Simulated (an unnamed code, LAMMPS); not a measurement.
# Ionic liquid BMIM+ acetate with water at 450 K (131 atoms): cost and accuracy of settings, part 2 of 4

One fixed geometry of ionic liquid BMIM+ acetate with water at 450 K (131 atoms) is solved on a ladder of settings. A setting counts as converged where the r.m.s. difference of forces stays under 1 % of the r.m.s. force.

unnamed code; Kohn-Sham DFT, PBE+D4, PAW (set soft_2), plane waves.

The cell: 40 C, 8 N, 74 H and 9 O. The network of contacts between molecules at the start is that of the classical potential that made the cell. The density was typed from a rule of thumb and may lie off the real one at this temperature. Only the Γ point is sampled in the main run, in a cell whose shortest periodic width is 11 Å.

So far. Step 4 (K-mesh 2×2×2): Forces differ from the reference by 3.1 meV/Å r.m.s., 0.26 % of their size, well within a tolerance of 1 %; the energy by +0.16 meV/atom and the gap by -0.037 eV. It took 1.9 min and 11 cycles; the reference's time can't be set against it, since the two runs asked for unlike analyses.

## Step 5: Charge -1 (spin polarised)

One electron is added with the atoms held, which probes the frontier levels; spin is allowed. Besides, the occupations change to fermi-dirac smearing of 0.025 eV.

The input, input.yaml:

```yaml
crystal:
  lattice:
    - [10.88953, 0.0, 0.0]
    - [0.0, 10.88953, 0.0]
    - [0.0, 0.0, 10.88953]
  atoms:
    [... the 131 atom lines of step 3 ...]
total_charge: -1
kpoints:
  mp_grid: { grid: [1, 1, 1] }
hamiltonian:
  xc: pbe
  dispersion: d4
scf:
  occupations: { method: fermi_dirac, width: 0.025 }
  lower_state_search: "off"
output:
  forces: true
  stress: true
  populations: true
  dos:
    method: { smearing: { sigma: 0.08 } }
    de: 0.1
    projected: { site_lists: { C: [C], H: [H], "N": ["N"], O: [O] } }
  eigenvalues: true
  write_density: true
  write_potential: true
  volumetric_format: npy
magnetization:
  spin_polarized: true
```

On the command line:

```sh
$ dft run input.yaml --threads 4 --pin off --max-ram 8192MiB --backend cpu --events-out ev --progress --plain --runs-dir out
```

Numbers of over 12 decimals in the logs are rounded to 6 here.

Log:

```text
[...]
Crystal: 131 atoms, lattice volume = 1291.301 Å³
Basis set: ecut = 420 eV, 25341 PW (Γ), exchange–correlation on 150×150×150 points (8 copies of the dense FFT grid, shifted against one another)
Bands: 296, of which v1, the nominal top of the filled ones, is band 165 counted from 1 (164 counted from 0)
Symmetry: 1 space group operations
[...]
k-points: 1
[...]
SCF iter   1: F=—  HF=-19462.151590 eV  |F-HF|=—  |Δ(HF+E_count)|=         —  Δρ=5.80e-2 (↑5.80e-2 ↓5.80e-2)  dr2=1.93e2  dr2_m=0.00e0  M=0.000 μB ∫|m|=0.000 μB  β_m=0.30  ethr=3.10e-3  ⟨swp⟩=6.0  Hψ=1376  notcnv=0  defer=22
[...]
spin=Collinear: Resta preconditioning applied to the charge; magnetization (m = ρ↑ − ρ↓) channel mixes plain (no charge-response kernel on spin).
SCF iter   2: F=—  HF=-19420.070725 eV  |F-HF|=—  |Δ(HF+E_count)|=    4.21e1  Δρ=3.70e-2 (↑3.70e-2 ↓3.70e-2)  dr2=7.18e1  dr2_m=0.00e0  M=0.000 μB ∫|m|=0.000 μB  β_m=0.51  ethr=3.10e-3  ⟨swp⟩=3.0  Hψ=516  notcnv=0  defer=117
SCF iter   3: F=—  HF=-19400.637308 eV  |F-HF|=—  |Δ(HF+E_count)|=    1.94e1  Δρ=1.48e-2 (↑1.48e-2 ↓1.48e-2)  dr2=1.83e1  dr2_m=0.00e0  M=0.000 μB ∫|m|=0.000 μB  β_m=0.47  ethr=3.10e-3  ⟨swp⟩=3.0  Hψ=529  notcnv=0  defer=119
[...]
SCF iter  30: F=-19395.841257 eV  HF=-19395.841257 eV  |F-HF|=3.92e-9  |Δ(HF+E_count)|=  2.91e-10  Δρ=3.53e-7 (↑3.53e-7 ↓1.46e-7)  dr2=4.89e-9  dr2_m=4.43e-10  M=0.992 μB ∫|m|=1.100 μB  β_m=0.44  ethr=2.76e-12  ⟨swp⟩=6.0  Hψ=2396  notcnv=0
SCF iter  31: F=-19395.841257 eV  HF=-19395.841257 eV  |F-HF|=1.24e-9  |Δ(HF+E_count)|=  8.00e-11  Δρ=2.05e-7 (↑2.05e-7 ↓8.02e-8)  dr2=1.58e-9  dr2_m=1.69e-10  M=0.992 μB ∫|m|=1.100 μB  ethr=1.49e-12  ⟨swp⟩=5.0  Hψ=2199  notcnv=0
SCF 1 converged in 31 iterations: F = -19395.841257 eV  dr2 = 1.58e-9
[...]
SCF converged after 31 iterations
Magnetization: 0.9925 μB (164.9962 up, 164.0038 down)
Absolute magnetization: 1.1009 μB (∫|ρ↑−ρ↓|, with the PAW one-centre terms)
[...]
Per-site moments (μB) at R_I (Å): [(0.000519794, 0.450198), (7.5123740245523e-5, 0.447960), (0.00129106, 0.446540), (-0.00074676, 0.436081), (0.033601, 0.560532), [...]
Free energy (F): -19395.841257 eV
[...]
Internal energy: -19395.809318 eV  (E = F + TS)
E sigma→0 (E₀):  -19395.825287 eV
Entropy (-TS):   -0.031939 eV (-0.244 meV/atom)
Fermi energy:    3.417410 eV
[...]
Σ components = -19395.841257   (vs F -19395.841257, Δ=0.00e0)
--- Forces (eV/Å), atoms counted from 1 ---
  atom   1  C     -0.28887922     0.23164606     0.14066724
  atom   2  C      1.01525621     1.61069095     2.31310070
  atom   3  C      0.25708018    -1.20512458    -2.39868451
  atom   4  C     -0.18142824     1.17802996    -1.50952582
[...]
atom 131  H     -0.42050628    -0.20263523     0.46334711
  max |Σ_I F_I| component: 9.45e-6 eV/Å
--- Stress (GPa, compression-positive) ---
        3.259540      -0.533551       0.659932
       -0.533552       3.214887      -1.274514
        0.659932      -1.274514       4.215122
  P = ⅓ Tr σ = 3.5632 GPa (35.632 kbar)
--- Band table (eV) ---
[...]
--- Löwdin populations: 131 sites ---
  site symbol       q [e]    m [muB]
     0      C      4.4487     0.0024
     1      C      4.2519     0.0007
     2      C      4.2646     0.0055
[...]
130      H      0.6192     0.0001
  spilling = 0.013545 (of n_electrons = 329.000000)
```

The job ended after 44 s (4 threads of Arm Neoverse V2, shared host; peak memory 2.3 GiB).

The program notes that spin was on with no starting moments.

Keys that differ from the reference: magnetization.spin_polarized = true, scf.lower_state_search = "off", scf.occupations.method = "fermi_dirac" and total_charge = -1.

Forces differ from the reference by 186 meV/Å r.m.s., 16 % of their size. It took 44 s and 31 cycles; the reference's time can't be set against it, since the two runs asked for unlike analyses. The charged cell sits on a uniform background, and 3 levels, counted over both spins, are partly filled, with a moment of 0.99 μB; smearing, self-interaction or a start without moments can each leave the charge so.

The run gave:

- free energy: -19395.8413 eV
- free energy per atom: -148.0599 eV/atom
- SCF cycles: 31
- pressure: 3.563 GPa
- r.m.s. force component: 1.181 eV/Å
- longest force: 7.378 eV/Å
- Fermi energy: 3.417 eV
- levels partly filled by over 2 per cent: 3
- total moment: 0.9925 μB
- absolute moment: 1.101 μB
- spilling of the projection: 0.01354

Length of the force by element and coordination:

```csv
element,coordination,atoms,mean length of the force (eV/Å),spread,least,most
C,all,40,2.38,1.19,0.396,6.00
C,3,16,2.80,1.34,0.569,6.00
C,4,24,2.10,0.981,0.396,3.50
H,all,74,1.14,0.788,0.241,3.94
N,all,8,2.37,0.746,1.47,3.90
O,all,9,2.10,1.96,0.461,7.38
O,1,8,2.25,2.03,0.461,7.38
O,2,1,0.894,0,0.894,0.894
```

Löwdin charges by element and coordination (they lack the spilled electrons, 0.034 e an atom on average):

```csv
element,coordination,atoms,mean charge (e),spread,least,most
C,all,40,-0.162,0.293,-0.554,0.570
C,3,16,0.107,0.268,-0.100,0.570
C,4,24,-0.341,0.123,-0.554,-0.165
H,all,74,0.201,0.039,0.139,0.381
N,all,8,0.0436,0.0235,0.0146,0.0916
O,all,9,-0.588,0.0704,-0.779,-0.538
O,1,8,-0.564,0.0214,-0.609,-0.538
O,2,1,-0.779,0,-0.779,-0.779
```

States in the cell by windows of 1 eV, zero at the Fermi level; the larger projections on atomic orbitals stand beside the total:

```csv
from (eV),to (eV),total up,total down,C p,H s,O p,N p
-10,-9,18.1,18.1,19.5,7.9,1.7,4.7
-9,-8,19.2,19.4,20.9,8.0,5.8,1.9
-8,-7,15.4,15.3,16.7,7.9,3.8,0.9
-7,-6,16.2,16.3,16.4,8.9,4.9,1.6
-6,-5,7.3,7.1,6.6,2.4,1.8,3.3
-5,-4,4.3,4.5,5.1,0.1,3.1,0.3
-4,-3,7.3,7.3,1.2,0.2,12.8,0.0
-3,-2,4.2,4.2,0.6,0.2,7.3,0.0
-2,-1,0.0,0.0,0.0,0.0,0.0,0.0
-1,0,0.7,0.0,0.4,0.1,0.0,0.2
0,1,6.1,6.8,6.8,1.5,0.0,2.7
1,2,9.2,9.2,5.3,5.3,0.3,0.7
2,3,14.0,14.0,6.6,7.8,2.0,0.4
3,4,15.4,15.3,6.7,7.8,0.8,0.5
4,5,16.7,16.6,7.0,8.2,0.3,0.7
```

The curve was stored every 0.10 eV, coarse against its broadening of 0.08 eV, so these counts are rough.

Between -26 and -10 eV lie 142 more states.

The levels nearest the highest filled one (over half full), pooled over k-points and spins:

```csv
level less the highest filled one (eV),occupation
-2.88,1
-2.81,1
-2.81,1
-2.65,1
-2.65,1
0,0.747
0.0597,0.213
0.111,0.034
0.167,0.004
0.172,0.003
0.256,0
0.330,0
```

Spin density in the ab plane at fractional z = 0.210, with atoms of N and H and C and O within 0.2 Å of it.

Values in units of 1e-2 e/Å³, 13 rows by 16 columns, each cell a mean:
```
0.0 0.0 0.0 0.0 0.5 0.3 0.0 0.1 0.1 0.0 0.0 0.0 0.0 0.0 0.0 0.0
0.0 0.0 0.0 0.0 0.0 0.0 0.0 0.0 0.0 0.0 0.0 0.0 0.0 0.0 0.0 0.0
0.0 0.0 0.0 0.0 0.0 0.0 0.0 0.0 0.0 0.0 0.0 0.0 0.0 0.0 0.1 0.0
0.0 0.0 0.0 0.0 0.0 0.0 0.0 0.0 0.0 0.0 0.0 0.0 0.0 0.0 0.1 0.1
0.0 0.0 0.0 0.0 0.0 0.0 0.0 0.0 0.0 0.0 0.0 0.0 0.0 0.1 0.2 0.1
0.1 0.0 0.0 0.0 0.0 0.0 0.0 0.0 0.0 0.0 0.0 0.0 0.0 0.0 0.0 0.0
0.1 0.0 0.0 0.0 0.0 0.0 0.0 0.0 0.0 0.0 0.0 0.0 0.0 0.0 0.0 0.1
0.0 0.0 0.0 0.0 0.0 0.0 0.0 0.0 0.0 0.0 0.0 0.0 0.0 0.0 0.0 0.0
0.0 0.0 0.0 0.0 0.0 0.0 0.0 0.0 0.0 0.0 0.0 0.0 0.0 0.0 0.0 0.0
0.0 0.0 0.0 0.0 0.1 0.2 0.1 0.0 0.0 0.0 0.0 0.0 0.0 0.0 0.0 0.0
0.0 0.0 0.0 0.0 0.1 0.2 0.0 0.1 0.1 0.0 0.0 0.0 0.0 0.0 0.0 0.0
0.0 0.0 0.2 1.6 2.0 0.0 1.3 1.2 0.4 0.1 0.0 0.0 0.0 0.0 0.0 0.0
0.0 0.0 0.1 0.8 5.3 2.2 0.6 0.7 0.3 0.1 0.0 0.0 0.0 0.0 0.0 0.0
```
Columns run along a (10.9 Å), rows up along b (10.9 Å). Atoms in or near the plane, at fractional coordinates: N at (0.28, 0.05), H at (0.81, 0.48), H at (0.99, 0.60), C at (0.75, 0.00), O at (0.88, 0.84).

Valence density in the ab plane at fractional z = 0.210, with atoms of N and H and C and O within 0.2 Å of it. It is the smooth field of the valence electrons, not physical close to the nuclei.

Ten steps, logarithmic in the rise over the least value, from '0' (0.0 e/Å³) to '9' (6.9 e/Å³), each cell a mean:
```
1011334444210000000135677665532
1012443321100001100134555566542
1012332110000012210012223578752
1001111000000122210000013699963
1011110000000011110000012578852
0112110000000000000000001245431
0011100000000000000000001111111
2100000011111000000000000001122
4210001233322100000000000001245
5310012466643210000001111111246
3200013689764211000012333321233
1000013688753221000012345542111
0000002355432211000011346652100
0000000122111110000001234431000
0000000000000000000001122110000
0000000000000000000011222100000
0000000000000000000012332100000
0000011011110000000001221000000
0000011111112210000000000000000
0000001112223321000000000000000
0000012344433321000001122100000
0000024677643210000012344311000
1000125788643210000124566422221
1001134677532100000135676644332
```
Columns run along a (10.9 Å), rows up along b (10.9 Å). Atoms in or near the plane, at fractional coordinates: N at (0.28, 0.05), H at (0.81, 0.48), H at (0.99, 0.60), C at (0.75, 0.00), O at (0.88, 0.84).

## Step 6: Functional BLYP+D4

BLYP pairs Becke exchange with LYP correlation, a common choice for molecules and liquids; it tends to underbind solids. Besides, the parameters of the dispersion term change with the functional.

This step: Kohn-Sham DFT, BLYP+D4, PAW (set soft_2), plane waves (unnamed code).

input.yaml, the sections that differ from step 5:

```yaml
hamiltonian:
  xc: blyp
  dispersion: d4
scf:
  occupations: { method: gaussian, width: 0.025 }
output:
  forces: true
  stress: true
  populations: true
  dos:
    method: { smearing: { sigma: 0.08 } }
    de: 0.1
    projected: { site_lists: { C: [C], H: [H], "N": ["N"], O: [O] } }
  eigenvalues: true
# crystal, kpoints: as in step 5
# total_charge: removed
# magnetization: removed
```

Log:

```text
[...]
Crystal: 131 atoms, lattice volume = 1291.301 Å³
Basis set: ecut = 420 eV, 25341 PW (Γ), exchange–correlation on 150×150×150 points (8 copies of the dense FFT grid, shifted against one another)
Bands: 295, of which v1, the nominal top of the filled ones, is band 164 counted from 1 (163 counted from 0)
Symmetry: 1 space group operations
[...]
k-points: 1
[...]
SCF iter   1: F=—  HF=-19466.929048 eV  |F-HF|=—  |Δ(HF+E_count)|=         —  Δρ=1.32e-2  dr2=2.24e0  ethr=1.77e-3  ⟨swp⟩=7.0  Hψ=1724  notcnv=0  defer=81
[...]
SCF iter  11: F=—  HF=-19465.676715 eV  |F-HF|=—  |Δ(HF+E_count)|=   1.37e-7  Δρ=3.29e-6  dr2=1.35e-7  ethr=1.90e-10  ⟨swp⟩=3.0  Hψ=330  notcnv=0  defer=126
SCF iter  12: F=-19465.676715 eV  HF=-19465.676715 eV  |F-HF|=1.13e-8  |Δ(HF+E_count)|=   5.13e-8  Δρ=8.31e-7  dr2=1.01e-8  ethr=3.05e-11  ⟨swp⟩=15.0  Hψ=2118  notcnv=0
SCF 1 converged in 12 iterations: F = -19465.676715 eV  dr2 = 1.01e-8
[...]
SCF converged after 12 iterations
Free energy (F): -19465.676715 eV
[...]
Internal energy: -19465.676715 eV  (E = F + TS)
E sigma→0 (E₀):  -19465.676715 eV
Fermi energy:    2.087812 eV
[...]
Σ components = -19465.676715   (vs F -19465.676715, Δ=0.00e0)
--- Forces (eV/Å), atoms counted from 1 ---
  atom   1  C     -0.37713568     0.49019777     0.21612539
  atom   2  C      1.06336383     1.39988125     2.59310754
  atom   3  C      0.23024340    -0.98396585    -2.70198337
  atom   4  C     -0.33850657     1.00705545    -0.74748310
[...]
atom 131  H     -0.41979538    -0.22165234     0.50622777
  max |Σ_I F_I| component: 1.06e-4 eV/Å
--- Stress (GPa, compression-positive) ---
        2.859397      -0.535533       0.677314
       -0.535532       3.300505      -1.443864
        0.677313      -1.443865       4.206988
  P = ⅓ Tr σ = 3.4556 GPa (34.556 kbar)
--- Band table (eV) ---
[...]
--- Löwdin populations: 131 sites ---
  site symbol       q [e]
     0      C      4.4200
     1      C      4.2320
     2      C      4.2397
[...]
130      H      0.6190
  spilling = 0.013974 (of n_electrons = 328.000000)
```

Wall time 17 s (4 threads); peak memory 1.4 GiB.

Forces differ from the reference by 123 meV/Å r.m.s., 10 % of their size; the pressure by +0.035 GPa and the gap by +0.031 eV.

[end of part 2 of 4]

[Logs are printed without paths, hosts, clocks, repeated set-up lines and the standing remarks that a program may print on its own settings, such as how far it seeks lower states.]

[Hosts, paths, dates, database ids (printed as entryN), source tags and the programs' standing remarks are cut or masked in the printed files.]
